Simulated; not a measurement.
# Simulated STM of Cr monolayer on Al(100), started ferromagnetic, part 2 of 3

Aim: Tersoff-Hamann images and vacuum spectra of Cr monolayer on Al(100), started ferromagnetic.

Plane-wave DFT, PBE, built-in PAW (the session's first sound run).

So far, work function, upper face (eV): step 2 (relaxing the slab) 3.92.

In doubt: warnings of the run leave room for a lower electronic state, so energies may not be the lowest and differences between runs may mislead.

**3. Band densities for the images**

This step: plane-wave DFT, PBE, built-in PAW; Tersoff-Hamann images.

In the Tersoff-Hamann model the current follows the density of the states between the Fermi level and the bias, at the tip's place. That density is a faint tail, so the mesh is dense, empty bands are added and converged tightly, and narrow windows give the spectrum.

The input, input.yaml:

```yaml
crystal:
  lattice:
    - [4.05, 0.0, 0.0]
    - [0.0, 4.05, 0.0]
    - [0.0, 0.0, 25.1]
  atoms:
    - { symbol: Al, position: [0.0, 0.0, 0.3386454183] }
    - { symbol: Al, position: [0.5, 0.5, 0.3386454183] }
    - { symbol: Al, position: [0.0, 0.5, 0.4193227092] }
    - { symbol: Al, position: [0.5, 0.0, 0.4193227092] }
    - { symbol: Al, position: [0.0, 0.0, 0.5018678863] }
    - { symbol: Al, position: [0.5, 0.5, 0.5018678863] }
    - { symbol: Al, position: [0.0, 0.5, 0.5857313565] }
    - { symbol: Al, position: [0.5, 0.0, 0.5857313565] }
    - { symbol: Cr, position: [0.0, 0.0, 0.6544048848], spin: 3.0 }
    - { symbol: Cr, position: [0.5, 0.5, 0.6544048848], spin: 3.0 }
magnetization:
  spin_polarized: true
kpoints:
  mp_grid: { grid: [16, 16, 1] }
hamiltonian:
  xc: pbe
scf:
  occupations: { method: fermi_dirac, width: 0.05 }
  convergence: { dr2_threshold: 1.0e-09 }
  n_extra_bands: 22
efield:
  axis: 3
  dipole_correction: true
  ramp_position: 0.97
  ramp_width: 0.06
output:
  band_densities:
    - { e_range: [-0.1, 0] }
    - { e_range: [-0.5, 0] }
    - { e_range: [-1.0, 0] }
    - { e_range: [0, 0.1] }
    - { e_range: [0, 0.5] }
    - { e_range: [0, 1.0] }
    - { e_range: [-2.0, -1.8] }
    - { e_range: [-1.8, -1.6] }
    - { e_range: [-1.6, -1.4] }
    - { e_range: [-1.4, -1.2] }
    - { e_range: [-1.2, -1.0] }
    - { e_range: [-1.0, -0.8] }
    - { e_range: [-0.8, -0.6] }
    - { e_range: [-0.6, -0.4] }
    - { e_range: [-0.4, -0.2] }
    - { e_range: [-0.2, 0.0] }
    - { e_range: [0.0, 0.2] }
    - { e_range: [0.2, 0.4] }
    - { e_range: [0.4, 0.6] }
    - { e_range: [0.6, 0.8] }
    - { e_range: [0.8, 1.0] }
    - { e_range: [1.0, 1.2] }
    - { e_range: [1.2, 1.4] }
    - { e_range: [1.4, 1.6] }
    - { e_range: [1.6, 1.8] }
    - { e_range: [1.8, 2.0] }
  band_residual_tolerance: 0.0001
  dos: { projected: true, e_range: [-5, 4] }
  write_potential: true
  write_density: true
  volumetric_format: npy
```

Run with:

```bash
$ dft run input.yaml --threads 2 --pin off --max-ram 3072MiB --backend cpu --events-out ev --progress --plain --runs-dir out
```

Numbers of over 12 decimals in the logs are rounded to 6 here.

The log of the run:

```text
[...]
Crystal: 10 atoms, lattice volume = 411.703 Å³
Basis set: ecut = 420 eV, 8099 PW (Γ)
Bands: 48, of which v1, the nominal top of the filled ones, is band 26 counted from 1 (25 counted from 0)
Symmetry: 16 space group operations
k-points: 45 of 256
[...]
Starting moments: Σ|m| = 6 μB on 2 of 10 sites
[...]
SCF iter   1: F=—  HF=-11054.313299 eV  |F-HF|=—  |Δ(HF+E_count)|=         —  Δρ=3.49e-2 (↑3.49e-2 ↓1.90e-2)  dr2=3.50e1  dr2_m=4.11e-1  M=4.958 μB ∫|m|=5.204 μB  β_m=1.00  ethr=3.10e-3  p=0.000 e·Å  D=4.72e-7 V/Å  ΔV_dip=-0.00 eV  dr2_dipole=1.51e0  V_vac-E_F(+/−)=6.46/6.46 eV  ⟨swp⟩=9.4  Hψ=24852  notcnv=0  defer=204
[...]
SCF iter  14: F=-11051.247600 eV  HF=-11051.247600 eV  |F-HF|=2.46e-10  |Δ(HF+E_count)|=  4.73e-11  Δρ=1.46e-7 (↑1.46e-7 ↓4.87e-8)  dr2=2.01e-10  dr2_m=2.03e-11  M=7.633 μB ∫|m|=8.071 μB  ethr=1.33e-12  p=0.040 e·Å  D=1.75e-2 V/Å  ΔV_dip=-0.44 eV  dr2_dipole=3.77e-11  V_vac-E_F(+/−)=3.91/4.35 eV  ⟨swp⟩=25.8  Hψ=32025  notcnv=0
SCF 1 converged in 14 iterations: F = -11051.247600 eV  dr2 = 2.01e-10
[...]
SCF converged after 14 iterations
Magnetization: 7.6328 μB (29.8164 up, 22.1836 down)
Absolute magnetization: 8.0743 μB (∫|ρ↑−ρ↓|, with the PAW one-centre terms)
[...]
Per-site moments (μB) at R_I (Å): [(0.00631796, 1.181310), (0.00631796, 1.181310), (0.00429109, 1.181310), (0.00429109, 1.181310), (0.010499, 1.181310), (0.010499, 1.181310), (-0.055047, 1.096954), (-0.055047, 1.096954), (3.310345, 1.096954), (3.310345, 1.096954)]
Free energy (F): -11051.247600 eV
[...]
Internal energy: -11051.193340 eV  (E = F + TS)
E sigma→0 (E₀):  -11051.220470 eV
Entropy (-TS):   -0.054259 eV (-5.426 meV/atom)
Fermi energy:    1.153611 eV
Dipole field:    D = 0.017457 V/Å  (p = 0.039718 e·Å, saw-weighted, corrected)
Work function:   Φ+ = 3.9146 eV   Φ− = 4.3527 eV
[...]
--- Band table (eV; the first three rows and the last of 90) ---
  k-point 0 ↑: bands = [... 22 lower, 0.2608, 0.3142, 0.4181, 0.4181, 0.5647, 0.5647, 1.2066, 1.6154, ... 18 higher]
  k-point 1 ↑: bands = [... 22 lower, 0.0817, 0.4076, 0.4447, 0.5482, 0.6477, 0.8390, 1.1875, 1.7237, ... 18 higher]
  k-point 2 ↑: bands = [... 22 lower, -0.0295, 0.4502, 0.4996, 0.5227, 0.8319, 1.1321, 1.1775, 1.5357, ... 18 higher]
  k-point 44 ↓: bands = [... 22 lower, 0.2362, 0.2362, 1.7042, 1.7042, 2.0861, 2.0861, 2.9389, 2.9389, ... 18 higher]
--- Band densities, each state counted as filled ---
  window                                       electrons  max residual (eV)  cut levels
  e_range: [-0.1, 0]                 0.421875 + 0.230469             2.4e-6           0
  e_range: [-0.5, 0]                 2.132812 + 1.417969             2.4e-6           0
  e_range: [-1, 0]                   5.273438 + 2.660156             2.9e-6           0
  e_range: [0, 0.1]                  0.363281 + 0.296875             5.2e-6           0
  e_range: [0, 0.5]                  1.398438 + 1.753906             1.1e-5           0
  e_range: [0, 1]                    2.625000 + 4.027344             4.8e-5           0
  e_range: [-2, -1.8]                0.687500 + 0.296875             1.2e-6           0
  e_range: [-1.8, -1.6]              0.660156 + 0.398438             1.3e-6           0
  e_range: [-1.6, -1.4]              1.402344 + 0.453125             1.3e-6           0
  e_range: [-1.4, -1.2]              1.078125 + 0.359375             1.8e-6           0
  e_range: [-1.2, -1]                0.863281 + 0.378906             1.4e-6           0
  e_range: [-1, -0.8]                0.984375 + 0.453125             1.5e-6           0
  e_range: [-0.8, -0.6]              1.492188 + 0.414062             2.4e-6           0
  e_range: [-0.6, -0.4]              1.335938 + 0.640625             2.9e-6           0
  e_range: [-0.4, -0.2]              0.789062 + 0.578125             2.4e-6           0
  e_range: [-0.2, 0]                 0.671875 + 0.574219             2.4e-6           0
  e_range: [0, 0.2]                  0.550781 + 0.972656             9.7e-6           0
  e_range: [0.2, 0.4]                0.500000 + 0.390625             9.3e-6           0
  e_range: [0.4, 0.6]                0.558594 + 0.746094             2.5e-5           0
  e_range: [0.6, 0.8]                0.429688 + 0.562500             3.9e-5           0
  e_range: [0.8, 1]                  0.585938 + 1.355469             4.8e-5           0
  e_range: [1, 1.2]                  0.421875 + 0.750000             3.1e-5           0
  e_range: [1.2, 1.4]                0.484375 + 0.421875             3.3e-5           0
  e_range: [1.4, 1.6]                0.171875 + 0.312500             3.1e-5           0
  e_range: [1.6, 1.8]                0.460938 + 0.898438             2.9e-5           0
  e_range: [1.8, 2]                  0.707031 + 0.824219             3.3e-5           0
```

It took 7.3 min on 2 threads of Arm Neoverse N1, shared host; peak memory 2 GiB.

The column dr2 measures how far the density is from self-consistency, as an energy; F and HF (Harris–Foulkes) agree once it is small.

This step gave:

| Item | Value |
| --- | --- |
| energy at zero smearing | -11051.2205 eV |
| total moment | 7.633 μB |
| work function, upper face | 3.915 eV |
| work function, lower face | 4.353 eV |
| dipole along the normal | 0.03972 e·Å |
| decay constant at -0.1 V | 0.9827 Å⁻¹ |
| decay constant at -0.5 V | 1.015 Å⁻¹ |
| decay constant at -1 V | 1.051 Å⁻¹ |
| decay constant at +0.1 V | 1.043 Å⁻¹ |
| decay constant at +0.5 V | 1.024 Å⁻¹ |
| decay constant at +1 V | 0.9195 Å⁻¹ |
| step between the vacuum levels | -0.4382 eV |

Tip height over the top atom over a1 and a2. Constant current at the density 6.856e-05 e/Å^3, sample bias +0.1 V.

Ten even steps from '0' (2.954 Å) to '9' (3.040 Å), each cell a mean:
```
999987654322100000122345678999
999887654332110001123345678899
888877654432221112223445677888
777766555443333333334455566777
666655555544444444444555555666
444445555555555555555555554444
333344455566677777666555444333
222233455667788888776655433222
011123445677889998877654432111
000122345678899999887654322100
000112345678999999987654321100
000122345678999999987654322100
001123345678899999887654332110
112223445677888888877654432221
333334455566777777766555443333
444444555555666666655555544444
555555555554444444445555555555
777666555444333333344455566677
888776655433222222233455667788
998877654432111011123445677889
999887654322100000122345678899
999987654321100000112345678999
```
Columns: a1 from 0 to 0.967; rows upwards: a2 from 0 to 0.967.

Tip height over the top atom over a1 and a2. Constant current at the density 8.315e-05 e/Å^3, sample bias +0.1 V, tip polarisation 0.4 along the up spin.

Ten even steps from '0' (2.93 Å) to '9' (3.06 Å), each cell a mean:
```
999987654322100000122345678999
999887654432110001123445678899
888877655433221112233455677888
777766655443333333334455666777
666665555544444444444555556666
444555555555555555555555555544
333344455566677777666555444333
222233455667788888776655433222
111123445678889998887654432111
000122345678899999887654322100
000112345678999999987654321100
000122345678999999987654322100
001123445678899999887654432110
112233455677888888877655433221
333334455666777777766655443333
444444555556666666665555544444
555555555555544444555555555555
777666555444333333344455566677
888776655433222222233455667788
998887654432111111123445678889
999887654322100000122345678899
999987654321100000112345678999
```
Columns: a1 from 0 to 0.967; rows upwards: a2 from 0 to 0.967.

Tip height over the top atom over a1 and a2. Constant current at the density 4.215e-04 e/Å^3, sample bias +0.5 V, tip polarisation 0.4 along the up spin.

Values in Å, 12 rows by 16 columns, each cell a mean:
```
3.05 3.04 3.03 3.01 2.99 2.97 2.96 2.95 2.94 2.95 2.97 2.98 3.00 3.02 3.04 3.05
3.03 3.03 3.02 3.01 3.00 2.98 2.97 2.96 2.96 2.97 2.98 2.99 3.00 3.02 3.03 3.03
3.01 3.01 3.00 3.00 3.00 3.00 2.99 2.99 2.99 2.99 2.99 3.00 3.00 3.00 3.01 3.01
2.98 2.98 2.99 2.99 3.00 3.01 3.01 3.02 3.02 3.02 3.01 3.00 3.00 2.99 2.98 2.98
2.95 2.96 2.97 2.99 3.00 3.02 3.03 3.04 3.04 3.04 3.03 3.01 3.00 2.98 2.97 2.96
2.94 2.95 2.96 2.98 3.00 3.02 3.04 3.05 3.05 3.04 3.03 3.02 2.99 2.97 2.96 2.94
2.94 2.95 2.97 2.98 3.00 3.02 3.04 3.05 3.05 3.04 3.03 3.01 2.99 2.97 2.96 2.95
2.96 2.97 2.98 2.99 3.00 3.02 3.03 3.03 3.03 3.03 3.02 3.01 3.00 2.98 2.97 2.96
2.99 2.99 2.99 3.00 3.00 3.00 3.01 3.01 3.01 3.01 3.00 3.00 3.00 3.00 2.99 2.99
3.02 3.02 3.01 3.00 3.00 2.99 2.98 2.98 2.98 2.98 2.99 2.99 3.00 3.01 3.01 3.02
3.04 3.04 3.03 3.01 3.00 2.98 2.97 2.96 2.95 2.96 2.97 2.99 3.00 3.02 3.03 3.04
3.05 3.04 3.03 3.02 2.99 2.97 2.96 2.94 2.94 2.95 2.96 2.98 3.00 3.02 3.04 3.05
```
Columns: a1 from 0 to 0.967; rows upwards: a2 from 0 to 0.967.

Tip height over the top atom over a1 and a2. Constant current at the density 1.514e-03 e/Å^3, sample bias +1 V, tip polarisation 0.4 along the up spin.

Ten even steps from '_' (2.968 Å) to '@' (3.031 Å), each cell a mean:
```
@@@@@@@@%%##**++==--::....__________....::--==++**##%%@@@@@@
@@@@%%%%####**++==--::::....______....::::--==++**####%%%%@@
%%%%%%####****++==----::::..........::::----==++****####%%%%
######******++++====--------::::::--------====++++******####
****++++++++++++==============================++++++++++++**
==================++++++++++++++++++++++++++================
------------====++++++******######******++++++====----------
..::::::::--====++++**######%%%%%%######**++++====--::::::::
____....::::--==++**####%%%%@@@@@@%%%%####**++==--::::....__
______....::--==++**##%%%%@@@@@@@@@@%%%%##**++==--::....____
________..::--==++**##%%@@@@@@@@@@@@@@%%##**++==--::..______
______....::--==++**##%%@@@@@@@@@@@@@@%%##**++==--::....____
____....::::--==++**####%%%%@@@@@@%%%%####**++==--::::....__
......::::----==++****####%%%%%%%%%%####****++==----::::....
::::--------====++++******##########******++++====--------::
================++++++++++++******++++++++++++==============
++++++++++++++==================================++++++++++++
####******++++++====----------------------====++++++******##
%%%%######**++++====--::::::::..::::::::--====++++**######%%
@@@@%%%%####**++==--::::....______....::::--==++**####%%%%@@
@@@@@@%%%%##**++==--::....__________....::--==++**##%%%%@@@@
@@@@@@@@%%##**++==--::..______________..::--==++**##%%@@@@@@
```
Columns: a1 from 0 to 0.967; rows upwards: a2 from 0 to 0.967.

Density over a1 and a2. Constant height 4.5 Å over the top atom, sample bias -1 V.

Values in units of 1e-5 e/Å³, 12 rows by 16 columns, each cell a mean:
```
2.3 2.3 2.3 2.3 2.3 2.3 2.3 2.3 2.3 2.3 2.3 2.3 2.3 2.3 2.3 2.3
2.3 2.3 2.3 2.3 2.3 2.3 2.3 2.3 2.3 2.3 2.3 2.3 2.3 2.3 2.3 2.3
2.3 2.3 2.3 2.3 2.3 2.3 2.3 2.3 2.3 2.3 2.3 2.3 2.3 2.3 2.3 2.3
2.3 2.3 2.3 2.3 2.3 2.3 2.3 2.3 2.3 2.3 2.3 2.3 2.3 2.3 2.3 2.3
2.3 2.3 2.3 2.3 2.3 2.3 2.3 2.3 2.3 2.3 2.3 2.3 2.3 2.3 2.3 2.3
2.3 2.3 2.3 2.3 2.3 2.3 2.3 2.3 2.3 2.3 2.3 2.3 2.3 2.3 2.3 2.3
2.3 2.3 2.3 2.3 2.3 2.3 2.3 2.3 2.3 2.3 2.3 2.3 2.3 2.3 2.3 2.3
2.3 2.3 2.3 2.3 2.3 2.3 2.3 2.3 2.3 2.3 2.3 2.3 2.3 2.3 2.3 2.3
2.3 2.3 2.3 2.3 2.3 2.3 2.3 2.3 2.3 2.3 2.3 2.3 2.3 2.3 2.3 2.3
2.3 2.3 2.3 2.3 2.3 2.3 2.3 2.3 2.3 2.3 2.3 2.3 2.3 2.3 2.3 2.3
2.3 2.3 2.3 2.3 2.3 2.3 2.3 2.3 2.3 2.3 2.3 2.3 2.3 2.3 2.3 2.3
2.3 2.3 2.3 2.3 2.3 2.3 2.3 2.3 2.3 2.3 2.3 2.3 2.3 2.3 2.3 2.3
```
Columns: a1 from 0 to 0.967; rows upwards: a2 from 0 to 0.967.

Local density of states 4 A over the top atom against energy, zero at the Fermi level; values in e/(Å³ eV):

```
energy (eV)  mean over the cell  over the first top atom  over the second top atom  over Cr (atom 9)  over Al (atom 7)
      -1.90              4.6e-6                   3.6e-6                    3.6e-6            3.6e-6            5.5e-6
      -1.70              2.1e-5                   1.9e-5                    1.9e-5            1.9e-5            2.2e-5
      -1.50              1.0e-4                   9.9e-5                    9.9e-5            9.9e-5            1.0e-4
      -1.30              7.1e-5                   7.2e-5                    7.2e-5            7.2e-5            6.9e-5
      -1.10              6.5e-5                   6.8e-5                    6.8e-5            6.8e-5            6.1e-5
      -0.90              2.0e-5                   2.5e-5                    2.5e-5            2.5e-5            1.5e-5
      -0.70              3.4e-5                   3.6e-5                    3.6e-5            3.6e-5            3.2e-5
      -0.50              6.2e-5                   6.3e-5                    6.3e-5            6.3e-5            6.1e-5
      -0.30              1.1e-4                   1.1e-4                    1.1e-4            1.1e-4            1.1e-4
      -0.10              1.1e-4                   1.1e-4                    1.1e-4            1.1e-4            1.0e-4
      -0.05              1.8e-4                   1.8e-4                    1.8e-4            1.8e-4            1.8e-4
       0.05              8.9e-5                   9.2e-5                    9.2e-5            9.2e-5            8.6e-5
       0.10              6.6e-5                   6.7e-5                    6.7e-5            6.7e-5            6.5e-5
       0.30              1.2e-4                   1.2e-4                    1.2e-4            1.2e-4            1.2e-4
       0.50              1.6e-4                   1.6e-4                    1.6e-4            1.6e-4            1.6e-4
       0.70              8.9e-5                   8.7e-5                    8.7e-5            8.7e-5            9.2e-5
       0.90              9.9e-4                   9.8e-4                    9.8e-4            9.8e-4            1.0e-3
       1.10              2.5e-4                   2.6e-4                    2.6e-4            2.6e-4            2.5e-4
       1.30              1.7e-4                   1.8e-4                    1.8e-4            1.8e-4            1.6e-4
       1.50              1.4e-5                   1.6e-5                    1.6e-5            1.6e-5            1.1e-5
       1.70              1.9e-4                   2.1e-4                    2.1e-4            2.1e-4            1.7e-4
       1.90              3.8e-4                   4.0e-4                    4.0e-4            4.0e-4            3.5e-4
```

Table of spin polarisation of the vacuum states at 4 A by energy, zero at the Fermi level:

```
energy (eV)  mean over the cell  over the first top atom  over the second top atom  over Cr (atom 9)  over Al (atom 7)
      -1.90               0.151                  -0.0434                   -0.0434           -0.0434             0.258
      -1.70               0.799                    0.783                     0.783             0.783             0.809
      -1.50               0.979                    0.979                     0.979             0.979             0.979
      -1.30               0.930                    0.932                     0.932             0.932             0.926
      -1.10               0.934                    0.940                     0.940             0.940             0.926
      -0.90               0.533                    0.628                     0.628             0.628             0.371
      -0.70              0.0845                    0.150                     0.150             0.150           0.00307
      -0.50              -0.307                   -0.261                    -0.261            -0.261            -0.361
      -0.30              0.0359                   0.0606                    0.0606            0.0606           0.00753
      -0.10               0.494                    0.519                     0.519             0.519             0.466
      -0.05               0.508                    0.534                     0.534             0.534             0.480
       0.05               0.581                    0.625                     0.625             0.625             0.533
       0.10               0.216                    0.289                     0.289             0.289             0.138
       0.30               0.541                    0.590                     0.590             0.590             0.489
       0.50               0.539                    0.613                     0.613             0.613             0.464
       0.70              0.0161                    0.149                     0.149             0.149            -0.105
       0.90              -0.710                   -0.689                    -0.689            -0.689            -0.731
       1.10              -0.489                   -0.463                    -0.463            -0.463            -0.517
       1.30              0.0975                    0.116                     0.116             0.116            0.0743
       1.50              -0.621                   -0.627                    -0.627            -0.627            -0.614
       1.70              -0.355                   -0.356                    -0.356            -0.356            -0.357
       1.90               0.699                    0.671                     0.671             0.671             0.735
```

States from -0.5 to 0 eV. Table of planar mean of the window's density by height over the top atom:

```
height over the top atom (Å)  planar mean of the window's density (e/Å³)
                        1.50                                     0.00562
                        1.75                                     0.00369
                        2.00                                     0.00238
                        2.25                                     0.00151
                        2.50                                      9.5e-4
                        2.75                                      5.9e-4
                        3.00                                      3.6e-4
                        3.25                                      2.2e-4
                        3.50                                      1.4e-4
                        3.75                                      8.3e-5
                        4.00                                      5.0e-5
                        4.25                                      3.0e-5
                        4.50                                      1.8e-5
                        4.75                                      1.1e-5
                        5.00                                      6.3e-6
                        5.25                                      3.7e-6
                        5.50                                      2.2e-6
                        5.75                                      1.3e-6
                        6.00                                      7.4e-7
                        6.25                                      4.3e-7
                        6.50                                      2.5e-7
                        6.75                                      1.5e-7
                        7.00                                      8.4e-8
```

Projected DOS per atom over height of the atomic layer and energy from the Fermi level. Layers: Al2 Al2 Al2 Al2 Cr2 from below.

Ten even steps from '0' (0.14 states/eV) to '9' (2.77 states/eV), each cell a mean:
```
11111
11112
11113
11117
11117
11003
00002
10105
10103
10104
10116
10009
10006
10007
10003
10014
10112
00010
00010
00000
00010
00010
```
Columns: height of the atomic layer (Å) from 8.5 to 16.4 (not evenly spaced); rows upwards: energy from the Fermi level (eV) from -4.97 to 3.92.

Site moment by atom:

```
atom  site moment (μB)
 Al1              0.01
 Al2              0.01
 Al3              0.00
 Al4              0.00
 Al5              0.01
 Al6              0.01
 Al7             -0.06
 Al8             -0.06
 Cr9              3.31
Cr10              3.31
```

[end of part 2 of 3]

[Logs are printed without paths, hosts, clocks, repeated set-up lines and the standing remarks that a program may print on its own settings, such as how far it seeks lower states.]

[Hosts, paths, dates, database ids (printed as entryN), source tags and the programs' standing remarks are cut or masked in the printed files.]
